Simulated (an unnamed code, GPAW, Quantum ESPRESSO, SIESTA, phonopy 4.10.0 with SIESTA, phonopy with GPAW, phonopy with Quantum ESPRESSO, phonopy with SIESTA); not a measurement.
# SbW (Pm-3m): frozen phonons in the unit cell, part 2 of 2

Wanted: relaxed cell and Γ modes of SbW (Pm-3m), from more than one program.

Quantum ESPRESSO 7.5; DFT PBEsol, scalar-relativistic, plane waves, PseudoDojo norm-conserving pseudopotentials (first level; the others are named where they enter).

So far, highest optical zone-centre mode (no LO-TO term) (cm⁻¹): step 5 (from forces to phonons, Quantum ESPRESSO PBEsol (own cell)) 153; step 8 (force constants by phonopy, GPAW LDA (own cell)) 154.

The structure was built from a prototype and need not be the compound's stable phase.

### 11. Forces on displaced atoms, SIESTA PBEsol DZP (own cell)

Contents of forces.py:

```python
import os
import numpy as np
from ase.io import read, write
from ase.units import Rydberg
from ase.calculators.siesta import Siesta
from ase.calculators.siesta.parameters import Species
from glob import glob

def calculator(label):
    return Siesta(label='siesta', directory=label, command='mpirun -n 4 siesta < PREFIX.fdf > PREFIX.out', xc='PBEsol', basis_set='DZP',
                  energy_shift=0.01 * Rydberg, mesh_cutoff=800 * Rydberg, spin='non-polarized', pseudo_path=os.path.abspath('pseudo'), symlink_pseudos=True,
                  species=[Species(symbol=e, basis_set='DZP', pseudopotential=e + '.psml') for e in ['Sb', 'W']],
                  fdf_arguments={'kgrid.MonkhorstPack': ['12 0 0 0.0', '0 12 0 0.0', '0 0 12 0.0'], 'SCF.DM.Tolerance': 1e-6, 'MaxSCFIterations': 200, 'SCF.MustConverge': True,
                                 'ElectronicTemperature': '0.1 eV', 'SCF.Mixer.Weight': 0.2, 'SCF.Mixer.History': 8, 'Diag.ParallelOverK': True,
                                 'Grid.CellSampling': ['0.5 0.5 0.0', '0.5 0.0 0.5', '0.0 0.5 0.5']})

forces = []
for name in sorted(glob('POSCAR-*')):
    atoms = read(name, format='vasp')
    atoms.calc = calculator(name.replace('POSCAR', 'disp'))
    forces.append(atoms.get_forces())
    print(name, 'energy', round(atoms.get_potential_energy(), 6), 'eV  largest force', round(float(abs(forces[-1]).max()), 5), 'eV/A', flush=True)
np.save('forces.npy', np.array(forces))
```

Contents of POSCAR:

```
Sb W 
 1.0000000000000000
     3.3073398000000007    0.0000000000000000    0.0000000000000000
     0.0000000000000000    3.3073398000000007    0.0000000000000000
     0.0000000000000000    0.0000000000000000    3.3073398000000007
 Sb  W  
   1   1
Direct
  0.0000000000000000  0.0000000000000000  0.0000000000000000
  0.4999999999999999  0.4999999999999999  0.4999999999999999
```

Contents of displace.py:

```python
import phonopy
from phonopy.interface.calculator import read_crystal_structure, write_supercells_with_displacements

cell, info = read_crystal_structure('POSCAR', interface_mode='vasp')
ph = phonopy.Phonopy(cell, supercell_matrix=[1, 1, 1], primitive_matrix='P')
ph.generate_displacements(distance=0.02)
write_supercells_with_displacements('vasp', ph.supercell, ph.supercells_with_displacements)
ph.save('phonopy_disp.yaml')
print(len(ph.supercells_with_displacements), 'displaced supercells of', len(ph.supercell), 'atoms')
```

Started as:

```
$ python displace.py
$ python forces.py
```

Numbers from this step:

- net force left over, by displaced cell: 0.00178, 2.10e-4 eV/Å

The largest force component is 0.15 eV/Å.

### 12. From forces to phonons, SIESTA PBEsol DZP (own cell)

Contents of phonons.py:

```python
import numpy as np
import phonopy

ph = phonopy.load('phonopy_disp.yaml', produce_fc=False, is_nac=False)
f = np.load('forces.npy')
ph.forces = f - f.mean(axis=1, keepdims=True)
ph.produce_force_constants()
ph.symmetrize_force_constants()
ph.run_qpoints([[0, 0, 0]])
print('THz', np.round(ph.qpoints.frequencies[0], 3))
ph.set_irreps([0, 0, 0], degeneracy_tolerance=0.05)
ph.show_irreps()
```

Started as:

```
$ python phonons.py
```

Worked out from the results:

| Quantity | Value |
| --- | --- |
| highest optical zone-centre mode (no LO-TO term) | 165.3 cm⁻¹ |
| lowest optical zone-centre mode | 165.3 cm⁻¹ |

No LO-TO term; unit eigenvectors of the mass-weighted matrix. Modes at Γ, with each element's share of the kinetic energy:

```tsv
mode	frequency (cm⁻¹)	symmetry	Sb %	W %
1	0.0	T1u	40	60
2	0.0	T1u	40	60
3	0.0	T1u	40	60
4	165.3	T1u	60	40
5	165.3	T1u	60	40
6	165.3	T1u	60	40
```

The highest optical mode goes from 153 cm⁻¹ in the first level to 165 cm⁻¹, in a cell 1.1 % larger.

### 13. Side by side: Quantum ESPRESSO PBEsol PseudoDojo 72 (own cell) and SIESTA PBEsol DZP (own cell)

Numbers from this step:

| Property | Result |
| --- | --- |
| root-mean-square difference | 12.66 cm⁻¹ |
| largest difference | 12.66 cm⁻¹ |

Optical modes, paired by symmetry label. Frequencies side by side, by row:

```tsv
q (reciprocal lattice)	mode	Quantum ESPRESSO PBEsol PseudoDojo 72 (own cell) (cm⁻¹)	SIESTA PBEsol DZP (own cell) (cm⁻¹)
0 0 0	4	152.7	165.3
0 0 0	5	152.7	165.3
0 0 0	6	152.7	165.3
```

The largest difference on the solved modes is 12.7 cm⁻¹, 8.3 % of the first level's highest frequency, on a mode that goes from 153 to 165 cm⁻¹. With one functional a miss of this size is no scatter between programs: it points to the atomic-orbital basis or the pseudopotentials of the second run.

### 14. The ladder

Results are set side by side.

Optical modes at the zone centre, no LO-TO term. Levels:

```tsv
level	volume (Å³/atom)	highest (cm⁻¹)	median (cm⁻¹)	lowest optical (cm⁻¹)	imaginary modes
Quantum ESPRESSO PBEsol PseudoDojo 72 (own cell)	17.9	152.7	152.7	152.7	0
GPAW LDA 500 (own cell)	17.42	154.1	154.1	154.1	0
SIESTA PBEsol DZP (own cell)	18.09	165.3	165.3	165.3	0
```

The highest mode spans 152.7 to 165.3 cm⁻¹ over the rows.

### 15. What came out

```
space group after relaxation                                                      : Pm-3m
highest and lowest optical mode, Quantum ESPRESSO PBEsol PseudoDojo 72 (own cell) : 153 and 153 cm⁻¹
highest and lowest optical mode, GPAW LDA 500 (own cell)                          : 154 and 154 cm⁻¹
highest and lowest optical mode, SIESTA PBEsol DZP (own cell)                     : 165 and 165 cm⁻¹
highest optical zone-centre mode (no LO-TO term) (first level)                    : 152.7 cm⁻¹
```

In words: With Quantum ESPRESSO PBEsol the optical modes of SbW at the zone centre lie at 153 cm⁻¹, so it is stable at Γ. Each in its own relaxed cell, GPAW LDA 500 misses Quantum ESPRESSO PBEsol PseudoDojo 72 by 0.92 %, and SIESTA PBEsol DZP, the farthest, misses it by 8.3 % of its highest frequency (root mean square). GPAW LDA 500 (own cell) and SIESTA PBEsol DZP (own cell) stand 7.4 % apart by the same measure. Where modes are paired by rank, a crossing of modes can hide larger changes than these shares show. No row of the table has an imaginary mode at the zone centre; other wavevectors were not solved. These are harmonic frequencies at zero temperature: anharmonic shifts and linewidths and thermal expansion are left out. Spin-orbit coupling is left out, which can matter for the heavy elements here. In a metal the frequencies hang on the k mesh and the smearing, most of all near Kohn anomalies. The runs are without spin polarisation, although the cell has an odd electron count or an open d or f shell, so a magnetic state was not tested. The unnamed code's run uses PAW files made for PBE under another functional. The structure is a hypothetical one, built on a prototype. The electrons are smeared by 0.1 eV in the forces, which acts like an electron temperature; in a metal or semimetal, modes can move by several per cent with it and with the k mesh.

[Host names and launcher messages were left out of these logs when they were recorded.]

[Logs are printed without paths, hosts, clocks, repeated set-up lines and the standing remarks that a program may print on its own settings, such as how far it seeks lower states.]

[Hosts, paths, dates, database ids (printed as entryN), source tags and the programs' standing remarks are cut or masked in the printed files.]
